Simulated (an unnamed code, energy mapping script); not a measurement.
# CrN in a distorted zinc-blende structure: energy mapping under PBE+U (3.85 eV) (strain along z +6 %), part 3 of 3

How strongly do the moments of CrN in a distorted zinc-blende structure couple under PBE+U (3.85 eV)? The plan is to run several orders and fit a Heisenberg model.

PBE with U = 3.85 eV on Cr d, ortho-atomic projectors; plane waves, U on orthogonalised atomic orbitals unless named otherwise, collinear spin, no spin–orbit coupling.

So far. Step 9 (Run 7 (parallel; cell D, 6 atoms)): The run ends ferromagnetic. For each magnetic atom its energy differs from the parallel run of the first cell by -0.38 meV, an error that one common reference would have brought in.

## 11. Run 9 (parallel; cell E, 6 atoms)

A new cell needs its own zero of energy.

This run holds the same structure in another cell (b 3.346 → 4.592 Å, c 8.115 → 5.681 Å, α 92.8 → 113.8°, β 87.2 → 104.1°, γ 121.9 → 90.0°).

Contents of input.yaml:

```yaml
crystal:
  lattice:
    - [0.0, -2.295917389, -2.4336724323]
    - [-4.591834778, 0.0, 0.0]
    - [2.295917389, 4.591834778, -2.4336724323]
  atoms:
    - { symbol: Cr, position: [0.666666667, 0.666666667, 0.333333333], spin: 3.0 }
    - { symbol: Cr, position: [0.333333333, 0.333333333, 0.666666667], spin: 3.0 }
    - { symbol: Cr, position: [0.0, 0.0, 0.0], spin: 3.0 }
    - { symbol: "N", position: [0.166666667, 0.416666667, 0.333333333] }
    - { symbol: "N", position: [0.833333333, 0.083333333, 0.666666667] }
    - { symbol: "N", position: [0.5, 0.75, 0.0] }
magnetization:
  spin_polarized: true
kpoints:
  mp_grid: { grid: [12, 12, 12] }
hamiltonian:
  xc: pbe
  hubbard:
    sites:
      - { species: Cr, l: d, u_eff: 3.85 }
      - { site: 0, l: d, u_eff: 3.85, starting_ns: [{ spin: up, occupation_matrix: cr1_major }, { spin: down, occupation_matrix: cr1_minor }] }
      - { site: 1, l: d, u_eff: 3.85, starting_ns: [{ spin: up, occupation_matrix: cr1_major }, { spin: down, occupation_matrix: cr1_minor }] }
      - { site: 2, l: d, u_eff: 3.85, starting_ns: [{ spin: up, occupation_matrix: cr1_major }, { spin: down, occupation_matrix: cr1_minor }] }
    projectors: ortho-atomic
    occupation_matrices:
      cr1_major:
        matrix:
          - [0.939, 0.0, 0.0, 0.0, 0.0]
          - [0.0, 0.699, 0.0, 0.0, 0.0]
          - [0.0, 0.0, 0.699, 0.0, 0.0]
          - [0.0, 0.0, 0.0, 0.943, 0.0]
          - [0.0, 0.0, 0.0, 0.0, 0.772]
      cr1_minor:
        matrix:
          - [0.063, 0.0, 0.0, 0.0, 0.0]
          - [0.0, 0.139, 0.0, 0.0, 0.0]
          - [0.0, 0.0, 0.139, 0.0, 0.0]
          - [0.0, 0.0, 0.0, 0.06, 0.0]
          - [0.0, 0.0, 0.0, 0.0, 0.124]
scf:
  occupations: { method: fermi_dirac, width: 0.03 }
output:
  eigenvalues: true
```

Run with:

```
dft run input.yaml --threads 4 --pin off --max-ram 8192MiB --backend cpu --events-out ev --progress --plain --runs-dir out
```

Numbers of over 12 decimals in the logs are rounded to 6 here.

Log:

```text
[...]
Crystal: 6 atoms, lattice volume = 76.971 Å³
Basis set: ecut = 420 eV, 1519 PW (Γ)
Bands: 40, of which v1, the nominal top of the filled ones, is band 29 counted from 1 (28 counted from 0)
Symmetry: 6 space group operations
[...]
k-points: 476 of 1728 (time reversal used)
[...]
Starting moments: Σ|m| = 9 μB on 3 of 6 sites
[...]
k-point 1 ↑: bands = [... 25 lower, 7.7609, 7.7882, 7.9496, 8.1452, 8.2278, 9.8170, 10.1104, 10.3903, ... 7 higher]
  k-point 2 ↑: bands = [... 25 lower, 7.7487, 7.7572, 7.8483, 8.1903, 8.3834, 9.6167, 10.1386, 10.4746, ... 7 higher]
  k-point 475 ↓: bands = [... 25 lower, 13.4681, 13.4681, 13.6898, 14.2911, 14.2911, 14.5127, 14.5127, 14.9102, ... 7 higher]
Occupation matrices written to <dir>
[key lines of the parts left out:]
SCF converged after 11 iterations
Magnetization: 9.0000 μB (33.0000 up, 24.0000 down)
Free energy (F): -11278.779958 eV
Fermi energy:    10.698324 eV
```

Wall time 2.1 min (4 threads of Arm Neoverse V1, shared host); peak memory 2.4 GiB; 7.6 min of CPU time.

The run ends ferromagnetic. For each magnetic atom its energy differs from the parallel run of the first cell by -0.36 meV, an error that one common reference would have brought in.

## 12. Run 10 (uncompensated ++−; cell E, 6 atoms)

This order reverses 2.67 of the 4 neighbours at 3.25 Å, 4 of the 8 neighbours at 3.35 Å and 1.33 of the 4 neighbours at 4.59 Å, counted for an average magnetic atom.

input.yaml, as its differences from that of step 11:

```diff
@@ -8,3 +8,3 @@
     - { symbol: Cr, position: [0.333333333, 0.333333333, 0.666666667], spin: 3.0 }
-    - { symbol: Cr, position: [0.0, 0.0, 0.0], spin: 3.0 }
+    - { symbol: Cr, position: [0.0, 0.0, 0.0], spin: -3.0 }
     - { symbol: "N", position: [0.166666667, 0.416666667, 0.333333333] }
@@ -23,3 +23,3 @@
       - { site: 1, l: d, u_eff: 3.85, starting_ns: [{ spin: up, occupation_matrix: cr1_major }, { spin: down, occupation_matrix: cr1_minor }] }
-      - { site: 2, l: d, u_eff: 3.85, starting_ns: [{ spin: up, occupation_matrix: cr1_major }, { spin: down, occupation_matrix: cr1_minor }] }
+      - { site: 2, l: d, u_eff: 3.85, starting_ns: [{ spin: up, occupation_matrix: cr1_minor }, { spin: down, occupation_matrix: cr1_major }] }
     projectors: ortho-atomic
```

Log:

```text
[...]
Crystal: 6 atoms, lattice volume = 76.971 Å³
Basis set: ecut = 420 eV, 1519 PW (Γ)
Bands: 40, of which v1, the nominal top of the filled ones, is band 29 counted from 1 (28 counted from 0)
Symmetry: 2 space group operations
[...]
k-points: 476 of 1728 (time reversal used)
[...]
Starting moments: Σ|m| = 9 μB on 3 of 6 sites
[...]
k-point 1 ↑: bands = [... 25 lower, 8.1727, 8.5820, 8.8051, 9.3863, 9.9876, 10.9911, 11.6212, 11.9113, ... 7 higher]
  k-point 2 ↑: bands = [... 25 lower, 8.1102, 8.5723, 8.7132, 9.6182, 9.9481, 11.0502, 11.6654, 11.8881, ... 7 higher]
  k-point 475 ↓: bands = [... 25 lower, 9.1752, 9.2371, 10.0795, 11.2731, 12.9427, 13.0081, 13.6730, 13.9457, ... 7 higher]
Occupation matrices written to <dir>
[key lines of the parts left out:]
SCF converged after 20 iterations
Magnetization: 2.5672 μB (29.7836 up, 27.2164 down)
Free energy (F): -11277.666333 eV
Fermi energy:    10.470141 eV
```

Run time: 2.8 min. Hardware: 4 threads; peak memory 2.5 GiB; 11 min of CPU time.

The run ends ferrimagnetic, 371.68 meV a magnetic atom above the parallel order of its cell, a difference that unlike orbital or electronic states can set, not exchange alone (energies taken at zero occupation width, not the printed F).

## 13. From energies to couplings

Each energy difference is a sum of couplings weighted by the pairs that the order reverses. A few near shells are fitted to the differences by least squares. Energies are those extrapolated to zero occupation width, not the free energies F.

The orders side by side; each is measured from the parallel order in the same cell and on the same mesh:

```tsv
order	atoms	energy (meV a magnetic atom)	moments (μB)	moments kept as typed	opposed neighbours at 3.25, 3.35, 4.59 Å
parallel in cell A	4	0.00	2.80	yes	0, 0, 0
compensated +− in cell A	4	326.85	2.61	yes	2, 4, 4
parallel in cell B	4	0.00	2.80	yes	0, 0, 0
compensated +− in cell B	4	426.50	2.49	yes	4, 4, 0
parallel in cell C	6	0.00	2.80	yes	0, 0, 0
uncompensated ++− in cell C	6	291.14	2.49 to 2.68	yes	2.67, 2.67, 1.33
parallel in cell D	6	0.00	2.80	yes	0, 0, 0
uncompensated ++− in cell D	6	212.14	2.53 to 2.76	yes	1.33, 2.67, 2.67
parallel in cell E	6	0.00	2.80	yes	0, 0, 0
uncompensated ++− in cell E	6	371.68	2.54 to 2.57	yes	2.67, 4, 1.33
```

Couplings from the energies, with E = −Σ J e·e over ordered pairs:

```tsv
pair	distance (Å)	neighbours	J (meV)
Cr–Cr	3.25	4	27.6
Cr–Cr	3.35	8	27.6
Cr–Cr	4.59	4	0.678
Cr–Cr	5.68	16	-0.483
```

## 14. Outcome

```yaml
couplings: not to be trusted
```

Between the runs the occupations of the corrected shell change by more than 0.2 electrons in one orbital, or the parallel runs differ in their moments. Whether a run was caught in another orbital state or the shell answers to the reversal itself, the energy differences hold more than the exchange of fixed moments, so a Heisenberg reading is in doubt. The cell was built from a prototype and relaxed before the change was imposed without further relaxation; a distortion that needs a larger cell, or another structure that the compound may prefer, is not captured.

22 further runs of the session are left out of this account and of its counts and ranges: runs hit by known faults of a program or its files, repeats, responses too ill-conditioned to give a U, cells squeezed past sense, harmless faults, or fits whose shells could not be counted again from the structure.

[Logs and program files are shortened in this print: banners, set-up blocks, solver, clock and traceback lines can be left out without a mark of their own.]

[Logs are printed without paths, hosts, clocks, repeated set-up lines and the standing remarks that a program may print on its own settings, such as how far it seeks lower states.]

[Hosts, paths, dates, database ids (printed as entryN), source tags and the programs' standing remarks are cut or masked in the printed files.]

[Where a cell is said to come from a database of computed structures, the database is the Materials Project.]
